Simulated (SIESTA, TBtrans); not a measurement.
# Green-function transport: 11 atomic layers of Si(001) between NiSi2(001) leads (relaxed at zero bias, lead layers held)

Aim: how much does the transmission of 11 atomic layers of Si(001) between NiSi2(001) leads (relaxed at zero bias, lead layers held) hang on the level of theory, and what does each level cost? The current runs along the third cell vector; the first and last atoms are layers of the leads.

Calculated with SIESTA 5.4.2 and TBtrans 5.4.2; PBE, numerical atomic orbitals (DZP), PseudoDojo norm-conserving files converted to PSML; other levels are named step by step, in the first sound run; inputs show where later runs differ.

Most raw output is cut from this account.

## 1. The structure

The cell holds 49 atoms: 12 Ni and 37 Si. Its edges and angles: a = 3.847 Å, b = 3.847 Å, c = 49.302 Å, α = 90.0°, β = 90.0°, γ = 90.0°. Regions: left electrode layer, 12 atoms (4 Ni and 8 Si); scattering region, 25 atoms (4 Ni and 21 Si); right electrode layer, 12 atoms (4 Ni and 8 Si). The structure's axis is c.

## 2. Relaxing the channel

Contact distances set the coupling to the leads, so they are relaxed before any transport step; the lead layers are held so that they stay copies of the electrode cell.

RELAX.fdf

```
SystemLabel RELAX
NumberOfAtoms 49
NumberOfSpecies 2
%block ChemicalSpeciesLabel
  1 28 Ni
  2 14 Si
%endblock ChemicalSpeciesLabel
LatticeConstant 1.0 Ang
%block LatticeVectors
  3.846661 0.000000 0.000000
  0.000000 3.846661 0.000000
  0.000000 0.000000 49.302500
%endblock LatticeVectors
AtomicCoordinatesFormat Ang
%block AtomicCoordinatesAndAtomicSpecies
  0.000000 0.000000 0.680000 1
  1.923330 0.000000 2.040000 2
  0.000000 1.923330 2.040000 2
  1.923330 1.923330 3.400000 1
  1.923330 0.000000 4.760000 2
  0.000000 1.923330 4.760000 2
  0.000000 0.000000 6.120000 1
  1.923330 0.000000 7.480000 2
  0.000000 1.923330 7.480000 2
  1.923330 1.923330 8.840000 1
  1.923330 0.000000 10.200000 2
  0.000000 1.923330 10.200000 2
  0.000000 0.000000 11.560000 1
  1.923330 0.000000 12.920000 2
  0.000000 1.923330 12.920000 2
  1.923330 1.923330 14.280000 1
  1.923330 0.000000 15.640000 2
  0.000000 1.923330 15.640000 2
  0.000000 0.000000 17.100000 2
  1.923330 0.000000 18.474250 2
  1.923330 1.923330 19.848500 2
  0.000000 1.923330 21.222750 2
  0.000000 0.000000 22.597000 2
  1.923330 0.000000 23.971250 2
  1.923330 1.923330 25.345500 2
  0.000000 1.923330 26.719750 2
  0.000000 0.000000 28.094000 2
  1.923330 0.000000 29.468250 2
  1.923330 1.923330 30.842500 2
  1.923330 0.000000 32.302500 2
  0.000000 1.923330 32.302500 2
  0.000000 0.000000 33.662500 1
  1.923330 0.000000 35.022500 2
  0.000000 1.923330 35.022500 2
  1.923330 1.923330 36.382500 1
  1.923330 0.000000 37.742500 2
  0.000000 1.923330 37.742500 2
  0.000000 0.000000 39.102500 1
  1.923330 0.000000 40.462500 2
  0.000000 1.923330 40.462500 2
  1.923330 1.923330 41.822500 1
  1.923330 0.000000 43.182500 2
  0.000000 1.923330 43.182500 2
  0.000000 0.000000 44.542500 1
  1.923330 0.000000 45.902500 2
  0.000000 1.923330 45.902500 2
  1.923330 1.923330 47.262500 1
  1.923330 0.000000 48.622500 2
  0.000000 1.923330 48.622500 2
%endblock AtomicCoordinatesAndAtomicSpecies
XC.Functional GGA
XC.Authors PBE
PAO.BasisSize DZP
PAO.EnergyShift 0.01 Ry
PAO.SplitNorm 0.15
Mesh.Cutoff 200 Ry
ElectronicTemperature 1200 K
Spin non-polarized
MaxSCFIterations 100
SCF.MustConverge false
SCF.DM.Tolerance 0.001
SCF.H.Tolerance 0.01 eV
SCF.Mixer.Method Pulay
SCF.Mixer.Weight 0.1
SCF.Mixer.History 8
WriteMullikenPop 1
%block kgrid.MonkhorstPack
  3 0 0 0.0
  0 3 0 0.0
  0 0 1 0.0
%endblock kgrid.MonkhorstPack
MD.TypeOfRun Broyden
MD.Steps 14
MD.MaxForceTol 0.1 eV/Ang
MD.MaxDispl 0.15 Ang
Geometry.Must.Converge false
WriteForces true
WriteMDXmol true
%block Geometry.Constraints
  atom [1 -- 12]
  atom [38 -- 49]
%endblock Geometry.Constraints
```

The run is started by

```console
> OMP_NUM_THREADS=1 mpirun -n 4 siesta RELAX.fdf > relax.out
```

Run time: 8.4 min. Hardware: 4 MPI ranks of Arm Neoverse N1, shared host; peak memory 1.3 GiB.

Relaxation path:

```csv
step,energy less that of the first step (eV)
1,0.0000
2,-0.0643
3,-0.1738
```

The atoms that moved most (Å):

```csv
atom,dx,dy,dz,length
Si17,0.000,0.000,-0.099,0.099
Si30,0.000,0.000,0.099,0.099
Si18,0.000,0.000,0.066,0.066
Si31,0.000,0.000,-0.066,0.066
Si20,0.000,0.000,0.028,0.028
Si28,0.000,0.000,-0.028,0.028
Si21,0.000,0.000,0.011,0.011
Si27,0.000,0.000,-0.011,0.011
```

Numbers from this step:

```
free energy                            : -59039.1821 eV
Fermi energy                           : -3.888 eV
orbitals                               : 709
largest force component on a free atom : 0.07990 eV/Å
geometry steps                         : 4
```

The path lists 3 of the run's 4 geometries; the energy of the last one is missing from the table. From the first geometry to the last the energy changes by -0.179 eV.

## 3. One principal layer of the lead

This step: PBE, numerical atomic orbitals (DZP), PseudoDojo norm-conserving files converted to PSML; periodic bulk run (SIESTA 5.4.2).

System of this step: principal layer of the lead. The cell holds 12 atoms: 4 Ni and 8 Si. Its edges and angles: a = 3.847 Å, b = 3.847 Å, c = 10.880 Å, α = 90.0°, β = 90.0°, γ = 90.0°. The structure's axis is c.

First the electrode alone: a periodic run of one principal layer, saved for the self-energies. Its Fermi level is the reference for all that follows.

ELEC.fdf

```
SystemLabel ELEC
NumberOfAtoms 12
NumberOfSpecies 2
%block ChemicalSpeciesLabel
  1 28 Ni
  2 14 Si
%endblock ChemicalSpeciesLabel
LatticeConstant 1.0 Ang
%block LatticeVectors
  3.846661 0.000000 0.000000
  0.000000 3.846661 0.000000
  0.000000 0.000000 10.880000
%endblock LatticeVectors
AtomicCoordinatesFormat Ang
%block AtomicCoordinatesAndAtomicSpecies
  0.000000 0.000000 0.680000 1
  1.923330 0.000000 2.040000 2
  0.000000 1.923330 2.040000 2
  1.923330 1.923330 3.400000 1
  1.923330 0.000000 4.760000 2
  0.000000 1.923330 4.760000 2
  0.000000 0.000000 6.120000 1
  1.923330 0.000000 7.480000 2
  0.000000 1.923330 7.480000 2
  1.923330 1.923330 8.840000 1
  1.923330 0.000000 10.200000 2
  0.000000 1.923330 10.200000 2
%endblock AtomicCoordinatesAndAtomicSpecies
XC.Functional GGA
XC.Authors PBE
PAO.BasisSize DZP
PAO.EnergyShift 0.01 Ry
PAO.SplitNorm 0.15
Mesh.Cutoff 300 Ry
ElectronicTemperature 300 K
Spin non-polarized
MaxSCFIterations 200
SCF.MustConverge true
SCF.DM.Tolerance 0.0001
SCF.H.Tolerance 0.001 eV
SCF.Mixer.Method Pulay
SCF.Mixer.Weight 0.05
SCF.Mixer.History 10
WriteMullikenPop 1
%block kgrid.MonkhorstPack
  6 0 0 0.0
  0 6 0 0.0
  0 0 10 0.0
%endblock kgrid.MonkhorstPack
Diag.ParallelOverK true
TS.HS.Save true
TS.DE.Save true
```

The run is started by

```console
> OMP_NUM_THREADS=1 mpirun -n 4 siesta ELEC.fdf > periodic.lead.out
```

It took 71 s on 4 MPI ranks; peak memory 0.95 GiB.

This step gave:

```
free energy                                    : -19182.5824 eV
Fermi energy                                   : -3.619 eV
orbitals                                       : 180
largest coupling past the next principal layer : 0 eV
```

SIESTA lists orbital radii in bohr. The longest on the lead's atoms, 6.84 bohr, is 3.62 Å, so two such orbitals overlap up to 7.24 Å; the nearest atoms of layers two apart are 12.39 Å apart. The projectors of the pseudopotentials let the Hamiltonian reach a little farther than the overlap.

The open system couples each principal layer to its neighbours alone. The stored Hamiltonian has no element past the next layer.

## 4. Self-consistent junction, 0 V, case PBE, DZP, periodic

This step: PBE, numerical atomic orbitals (DZP), PseudoDojo norm-conserving files converted to PSML; periodic run of the junction (SIESTA 5.4.2).

System of this step: 11 atomic layers of Si(001) between NiSi2(001) leads as built, then relaxed. The cell holds 49 atoms: 12 Ni and 37 Si. Its edges and angles: a = 3.847 Å, b = 3.847 Å, c = 49.302 Å, α = 90.0°, β = 90.0°, γ = 90.0°. Regions: left electrode layer, 12 atoms (4 Ni and 8 Si); scattering region, 25 atoms (4 Ni and 21 Si); right electrode layer, 12 atoms (4 Ni and 8 Si). The structure's axis is c.

The junction runs as a periodic cell, and its Hamiltonian is saved for the transmission.

DEV.fdf

```
SystemLabel DEV
NumberOfAtoms 49
NumberOfSpecies 2
%block ChemicalSpeciesLabel
  1 28 Ni
  2 14 Si
%endblock ChemicalSpeciesLabel
LatticeConstant 1.0 Ang
%block LatticeVectors
  3.846661 0.000000 0.000000
  0.000000 3.846661 0.000000
  0.000000 0.000000 49.302500
%endblock LatticeVectors
AtomicCoordinatesFormat Ang
%block AtomicCoordinatesAndAtomicSpecies
  0.000000 0.000000 0.680000 1
  1.923330 0.000000 2.040000 2
  0.000000 1.923330 2.040000 2
  1.923330 1.923330 3.400000 1
  1.923330 0.000000 4.760000 2
  0.000000 1.923330 4.760000 2
  0.000000 0.000000 6.120000 1
  1.923330 0.000000 7.480000 2
  0.000000 1.923330 7.480000 2
  1.923330 1.923330 8.840000 1
  1.923330 0.000000 10.200000 2
  0.000000 1.923330 10.200000 2
  -0.000000 -0.000000 11.561595 1
  1.923330 -0.000000 12.917131 2
  -0.000000 1.923330 12.916205 2
  1.923330 1.923330 14.277049 1
  1.923330 -0.000000 15.540870 2
  -0.000000 1.923330 15.706405 2
  -0.000000 -0.000000 17.103995 2
  1.923330 -0.000000 18.501908 2
  1.923330 1.923330 19.859767 2
  -0.000000 1.923330 21.226998 2
  -0.000000 -0.000000 22.598504 2
  1.923330 -0.000000 23.971226 2
  1.923330 1.923330 25.343949 2
  -0.000000 1.923330 26.715481 2
  -0.000000 -0.000000 28.082735 2
  1.923330 -0.000000 29.440658 2
  1.923330 1.923330 30.838615 2
  1.923330 -0.000000 32.401578 2
  -0.000000 1.923330 32.236163 2
  -0.000000 -0.000000 33.665018 1
  1.923330 -0.000000 35.024689 2
  -0.000000 1.923330 35.026041 2
  1.923330 1.923330 36.380208 1
  1.923330 -0.000000 37.735570 2
  -0.000000 1.923330 37.741864 2
  0.000000 0.000000 39.102500 1
  1.923330 0.000000 40.462500 2
  0.000000 1.923330 40.462500 2
  1.923330 1.923330 41.822500 1
  1.923330 0.000000 43.182500 2
  0.000000 1.923330 43.182500 2
  0.000000 0.000000 44.542500 1
  1.923330 0.000000 45.902500 2
  0.000000 1.923330 45.902500 2
  1.923330 1.923330 47.262500 1
  1.923330 0.000000 48.622500 2
  0.000000 1.923330 48.622500 2
%endblock AtomicCoordinatesAndAtomicSpecies
XC.Functional GGA
XC.Authors PBE
PAO.BasisSize DZP
PAO.EnergyShift 0.01 Ry
PAO.SplitNorm 0.15
Mesh.Cutoff 300 Ry
ElectronicTemperature 300 K
Spin non-polarized
MaxSCFIterations 200
SCF.MustConverge true
SCF.DM.Tolerance 0.0001
SCF.H.Tolerance 0.001 eV
SCF.Mixer.Method Pulay
SCF.Mixer.Weight 0.05
SCF.Mixer.History 10
WriteMullikenPop 1
%block kgrid.MonkhorstPack
  6 0 0 0.0
  0 6 0 0.0
  0 0 2 0.0
%endblock kgrid.MonkhorstPack
%block TS.Elecs
  Left
  Right
%endblock TS.Elecs
%block TS.Elec.Left
  HS ELEC.TSHS
  DM-init bulk
  chemical-potential Left
  semi-inf-direction -A3
  electrode-position 1
  bulk true
  Eta 0.0001 eV
  Out-of-core true
  tbt.Out-of-core false
%endblock TS.Elec.Left
%block TS.Elec.Right
  HS ELEC.TSHS
  DM-init bulk
  chemical-potential Right
  semi-inf-direction +A3
  electrode-position end -1
  bulk true
  Eta 0.0001 eV
  Out-of-core true
  tbt.Out-of-core false
%endblock TS.Elec.Right
%block TS.ChemPots
  Left
  Right
%endblock TS.ChemPots
%block TS.ChemPot.Left
  mu V/2
  contour.eq
    begin
      C-Left
      T-Left
    end
%endblock TS.ChemPot.Left
%block TS.Contour.C-Left
  part circle
  from -130.0 eV + V/2 to -10 kT + V/2
  points 40
  method g-legendre
%endblock TS.Contour.C-Left
%block TS.Contour.T-Left
  part tail
  from prev to inf
  points 10
  method g-fermi
%endblock TS.Contour.T-Left
%block TS.ChemPot.Right
  mu -V/2
  contour.eq
    begin
      C-Right
      T-Right
    end
%endblock TS.ChemPot.Right
%block TS.Contour.C-Right
  part circle
  from -130.0 eV - V/2 to -10 kT - V/2
  points 40
  method g-legendre
%endblock TS.Contour.C-Right
%block TS.Contour.T-Right
  part tail
  from prev to inf
  points 10
  method g-fermi
%endblock TS.Contour.T-Right
TS.Elecs.Neglect.Principal true
TS.Contours.Eq.Pole 2.5 eV
%block TS.Contours.nEq
  neq
%endblock TS.Contours.nEq
%block TS.Contour.nEq.neq
  part line
  from -|V|/2 - 5 kT to |V|/2 + 5 kT
  delta 0.02 eV
  method mid-rule
%endblock TS.Contour.nEq.neq
Diag.ParallelOverK true
SaveElectrostaticPotential true
DM.UseSaveDM true
SolutionMethod diagon
TS.HS.Save true
```

The run is started by

```console
> OMP_NUM_THREADS=1 mpirun -n 4 siesta DEV.fdf > periodic.scf0.out
```

The job ended after 16 min (4 MPI ranks; peak memory 2.1 GiB).

This step gave:

```yaml
free_energy: -59040.0967 eV
fermi_energy: -3.800 eV
orbitals: 709
lead_step: 0.002402 eV
```

This run is periodic; the leads' self-energies come in only at the next step. Counted from each run's Fermi level, the end layer's on-site energies lie 0.0024 eV from those of the bulk electrode, a small step on average. The largest force on an atom between the electrode layers is 0.67 eV/Å.

## 5. T(E) at 0 V, case PBE, DZP, periodic

This step: PBE, numerical atomic orbitals (DZP), PseudoDojo norm-conserving files converted to PSML; Hamiltonian of the periodic cell between leads' self-energies (TBtrans 5.4.2).

With the Hamiltonian fixed, the transmission follows on an energy grid along the real axis; no further self-consistency is needed.

TBT.fdf

```
TS.Voltage 0 eV
TBT.HS DEV.TSHS
%block TBT.k
  8 0 0 0.0
  0 8 0 0.0
  0 0 1 0.0
%endblock TBT.k
%block TBT.Contour.line
  from -1.02 eV to 1.02 eV
  delta 0.04 eV
  method mid-rule
%endblock TBT.Contour.line
TBT.T.Bulk true
TBT.DOS.Gf true
TBT.T.Eig 3
TBT.Elecs.Eta 0.0001 eV
%include DEV.fdf
```

The run is started by

```console
> OMP_NUM_THREADS=1 mpirun -n 4 tbtrans TBT.fdf > periodic.tbt0.out
```

It took 5.6 min on 4 MPI ranks; peak memory 0.3 GiB.

Numbers from this step:

```yaml
transmission_at_the_fermi_level: 0.02656
open_channels_of_the_lead: 0.8278
conductance: 0.03342 G₀
conductance_per_area: 1.75e13 S/m²
```

One spin. The transmission by energy, zero at the Fermi level:

```csv
energy (eV),transmission
-1.000,0.233
-0.920,0.208
-0.880,0.175
-0.800,0.119
-0.720,0.0819
-0.640,0.0621
-0.600,0.0557
-0.520,0.0422
-0.440,0.0387
-0.360,0.0188
-0.320,0.0155
-0.240,0.0210
-0.160,0.0168
-0.120,0.0204
-0.040,0.0186
0.000,0.0266
0.040,0.0627
0.120,0.0161
0.160,0.0197
0.240,0.0283
0.320,0.0665
0.360,0.0778
0.440,0.0791
0.520,0.108
0.600,0.0993
0.640,0.100
0.720,0.110
0.800,0.198
0.840,0.273
0.880,0.207
0.920,0.160
1.000,0.191
```

At the mean Fermi level; k in fractions of b1, b2. Transmission by k:

```csv
k1,k2,weight,t
-0.375,0,0.03125,4.10e-12
-0.25,0,0.03125,6.67e-4
-0.125,0,0.03125,0.07755
0,0,0.01562,0.1382
0.5,0,0.01562,2.16e-12
-0.375,0.125,0.03125,9.08e-12
-0.25,0.125,0.03125,1.36e-4
-0.125,0.125,0.03125,0.02835
0,0.125,0.03125,0.07761
0.125,0.125,0.03125,0.02835
0.25,0.125,0.03125,1.36e-4
0.375,0.125,0.03125,9.08e-12
0.5,0.125,0.03125,3.00e-10
-0.375,0.25,0.03125,0.008865
-0.25,0.25,0.03125,0.003639
-0.125,0.25,0.03125,1.92e-5
0,0.25,0.03125,6.76e-4
0.125,0.25,0.03125,1.92e-5
0.25,0.25,0.03125,0.003639
0.375,0.25,0.03125,0.008865
0.5,0.25,0.03125,2.30e-9
-0.375,0.375,0.03125,0.1209
-0.25,0.375,0.03125,0.008866
-0.125,0.375,0.03125,5.35e-12
0,0.375,0.03125,5.69e-12
0.125,0.375,0.03125,5.35e-12
0.25,0.375,0.03125,0.008866
0.375,0.375,0.03125,0.1209
0.5,0.375,0.03125,0.101
-0.375,0.5,0.03125,0.1013
-0.25,0.5,0.03125,1.94e-9
-0.125,0.5,0.03125,3.07e-10
0,0.5,0.01562,1.46e-12
0.5,0.5,0.01562,0.1609
```

Mulliken DOS an atom, one spin over height of the atomic layer and energy from the Fermi level.

Ten even steps from '0' (0.01 states/eV) to '9' (0.60 states/eV), each cell a mean:
```
43222211111112222334
33233221121122332234
22222211111112222223
22222211000112222223
32222110000011222223
22222211111112222222
32312110000011213232
32312111000111213232
31211000000000112132
21322100000001334232
32311100000124569573
31211100000002322132
41211000000000112142
31211000000000112121
21101000000000101121
11101000000000101111
10101000000000101010
10111000000000111010
10111000000000111010
00101000000000101010
10101000111000101010
10101101111101101010
```
Columns: height of the atomic layer (Å) from 11.6 to 37.7; rows upwards: energy from the Fermi level (eV) from -1 to 1.

One spin. The open channels of the lead by energy, zero at the Fermi level:

```csv
energy (eV),open channels of the lead
-1.000,1.30
-0.960,1.05
-0.880,0.921
-0.840,0.797
-0.800,0.797
-0.720,0.797
-0.680,0.797
-0.640,0.797
-0.560,0.796
-0.520,0.734
-0.440,0.905
-0.400,0.843
-0.360,1.09
-0.280,1.20
-0.240,1.20
-0.200,1.33
-0.120,1.39
-0.080,1.26
-0.040,1.08
0.000,0.828
0.040,0.828
0.080,0.828
0.120,0.953
0.200,1.14
0.240,1.39
0.280,1.45
0.360,1.33
0.400,1.33
0.440,1.33
0.520,1.33
0.560,1.51
0.640,1.76
0.680,1.76
0.720,1.64
0.800,1.89
0.840,2.01
0.880,2.14
0.960,2.08
1.000,2.20
```

One spin; device region. Table of density of states, device by energy, zero at the Fermi level; read off at these points:

energy (eV), density of states, device (states/eV) and a bar from the least value:
```
   -1.000       2.03 ###
   -0.920       1.79 ##
   -0.880       1.65 #
   -0.800       1.45 #
   -0.720       1.39 
   -0.640       1.38 
   -0.600       1.37 
   -0.520       1.28 
   -0.440       1.71 ##
   -0.360       1.70 ##
   -0.320       1.51 #
   -0.240       1.86 ##
   -0.160       2.36 ####
   -0.120       2.21 ####
   -0.040       2.04 ###
    0.000       5.75 ##################
    0.040       2.14 ###
    0.080       8.67 ##############################
    0.120       3.37 ########
    0.160       2.01 ###
    0.240       2.69 ######
    0.320       3.43 #########
    0.360       3.36 ########
    0.440       3.37 ########
    0.520       3.59 #########
    0.600       3.38 #########
    0.640       3.20 ########
    0.680       3.86 ##########
    0.720       3.24 ########
    0.800       4.11 ###########
    0.840       5.00 ###############
    0.880       4.53 #############
    0.920       4.04 ###########
    1.000       4.59 #############
```

The eigenchannel transmission by energy, zero at the Fermi level:

```csv
energy (eV),channel 1,channel 2,channel 3
-1.000,0.146,0.0561,0.0313
-0.920,0.141,0.0398,0.0273
-0.800,0.0734,0.0259,0.0193
-0.720,0.0468,0.0211,0.0140
-0.600,0.0322,0.0163,0.00722
-0.520,0.0297,0.00873,0.00384
-0.440,0.0311,0.00543,0.00220
-0.320,0.0103,0.00406,0.00111
-0.240,0.0170,0.00342,6.0e-4
-0.160,0.0136,0.00289,2.7e-4
-0.040,0.0153,0.00296,4.1e-4
0.000,0.0230,0.00296,5.8e-4
0.040,0.0591,0.00303,5.3e-4
0.160,0.0157,0.00353,4.7e-4
0.240,0.0233,0.00467,3.8e-4
0.320,0.0597,0.00647,3.4e-4
0.440,0.0703,0.00865,1.2e-4
0.520,0.0957,0.0118,5.0e-4
0.600,0.0837,0.0154,2.3e-4
0.720,0.0936,0.0163,2.0e-4
0.800,0.168,0.0294,2.4e-4
0.920,0.123,0.0364,5.7e-4
1.000,0.153,0.0373,7.3e-4
```

The conductance is 0.0334 G0. That is a thermal mean; T at the Fermi level itself gives 0.0266 G0, and T(E) is not smooth near it. The largest eigenchannels at the Fermi level pass 0.023, 0.0030 and 5.8e-4 (means over the transverse mesh). By hand: With G0 = 2e²/h = 77.48 µS, G = 0.0334 × 77.48 µS = 2.59 µS, a resistance of 386 kΩ a cell. Per area that is a resistance of 0.0571 Ω µm². The largest transmission lies at k = (0.50, 0.50), 0.16.

(Continued in part 2 of 2.)

[Logs are printed without paths, hosts, clocks, repeated set-up lines and the standing remarks that a program may print on its own settings, such as how far it seeks lower states.]

[Hosts, paths, dates, database ids (printed as entryN), source tags and the programs' standing remarks are cut or masked in the printed files.]
